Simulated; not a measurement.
# BaPbO3 (model cell, started as cubic perovskite with Pb in the octahedra), mode at q = (0.25, -0.5, -0.5) of 157.7i cm⁻¹, pattern of space group no. 140: energy from the parent against largest atomic shift, fitted and tested on a withheld row

System: BaPbO3 (model cell, started as cubic perovskite with Pb in the octahedra), mode at q = (0.25, -0.5, -0.5) of 157.7i cm⁻¹, pattern of space group no. 140, 4 Ba, 4 Pb and 12 O in the cell. Cell as run: a = 6.054, b = 6.054, c = 9.573 Å, angles 71.6, 71.6, 90.0°, 20 atoms. From the study “What BaPbO3 (model cell, started as cubic perovskite with Pb in the octahedra) distorts into”.

Method: DFT PBEsol, scalar-relativistic, plane waves, PAW; PAW set soft_1. Settings shared by all rows: cutoff 420 eV, Methfessel-Paxton occupations, smearing width 0.2 eV. Each path keeps the symmetry of its pattern, so a lower phase may lie along a pattern not tried. Spin-orbit coupling is left out, which can matter for the heavy elements here. The starting cell was built on a prototype and not taken from a measurement, so the phase need not exist.

Results; the value marked ? is withheld:

| largest atomic shift (Å) | energy from the parent (meV/atom) |
| --- | --- |
| 0 | 0.00 |
| 0.04 | ? |
| 0.08 | -1.72 |
| 0.14 | -4.92 |
| 0.22 | -10.70 |
| 0.32 | -17.80 |
| 0.45 | -20.44 |
| 0.6 | -1.99 |

What energy from the parent should the row at largest atomic shift = 0.04 Å hold? Fit a suitable law to the other rows.

**Law.** Measured from the parent, where it is zero, the energy is expanded in even powers of the amplitude, as for a mode whose two signs are alike. In symbols, E = c2 u² + c4 u⁴ + c6 u⁶, with energy from the parent in meV/atom.

**Fit.** Least squares on 6 rows gives c2 = -262.322, c4 = 906.98 and c6 = -538.059.

| largest atomic shift (Å) | computed | fit | computed − fit |
| --- | --- | --- | --- |
| 0.08 | -1.72 | -1.642 | -0.078 |
| 0.14 | -4.92 | -4.797 | -0.123 |
| 0.22 | -10.70 | -10.633 | -0.067 |
| 0.32 | -17.80 | -17.929 | 0.129 |
| 0.45 | -20.44 | -20.396 | -0.044 |
| 0.6 | -1.99 | -1.995 | 0.005 |

The quadratic term is negative, so the parent is unstable along this mode; the fit's minimum lies at u = 0.413 Å, 21 meV/atom down.

**Prediction.** At largest atomic shift = 0.04 Å the law predicts -0.417 meV/atom. The computed value is -0.44 meV/atom, 0.023 below the prediction. The row lies between zero, where the law vanishes, and the first fitted row, so this is an interpolation. The miss is smaller than the rms residual of the fit, 0.086.

Wall times in the study that this comes from, which may hold more runs than are used here (PBEsol, BaPbO3, cutoff 420 eV), all on 4 threads of Arm Neoverse V1, shared host:

| run | atoms | k-mesh | q-mesh | runs | wall time |
| --- | --- | --- | --- | --- | --- |
| SCF | 5 | 4×4×4 | – | 1 | 0.78 s |
| cell relaxation | 5 | 8×8×8 | – | 2 | 5.9 to 6.1 s each |
| DFPT phonons | 5 | 8×8×8 | – | 1 | 34 s |
| DFPT phonons | 5 | 8×8×8 | 4×4×4 | 1 | 13 min |
| SCF | 10 | 8×8×8 | – | 24 | 5.3 to 17 s each |
| cell relaxation | 10 | 8×8×8 | – | 5 | 21 s to 2.3 min each |
| DFPT phonons | 10 | 8×8×8 | – | 2 | 13 to 27 min each |
| cell relaxation | 10 | 6×6×6 | – | 1 | 21 s |
| DFPT phonons | 10 | 6×6×6 | – | 1 | 7 min |
| SCF | 20 | 6×6×6 | – | 8 | 19 to 22 s each |

[Hosts, paths, dates, database ids (printed as entryN), source tags and the programs' standing remarks are cut or masked in the printed files.]
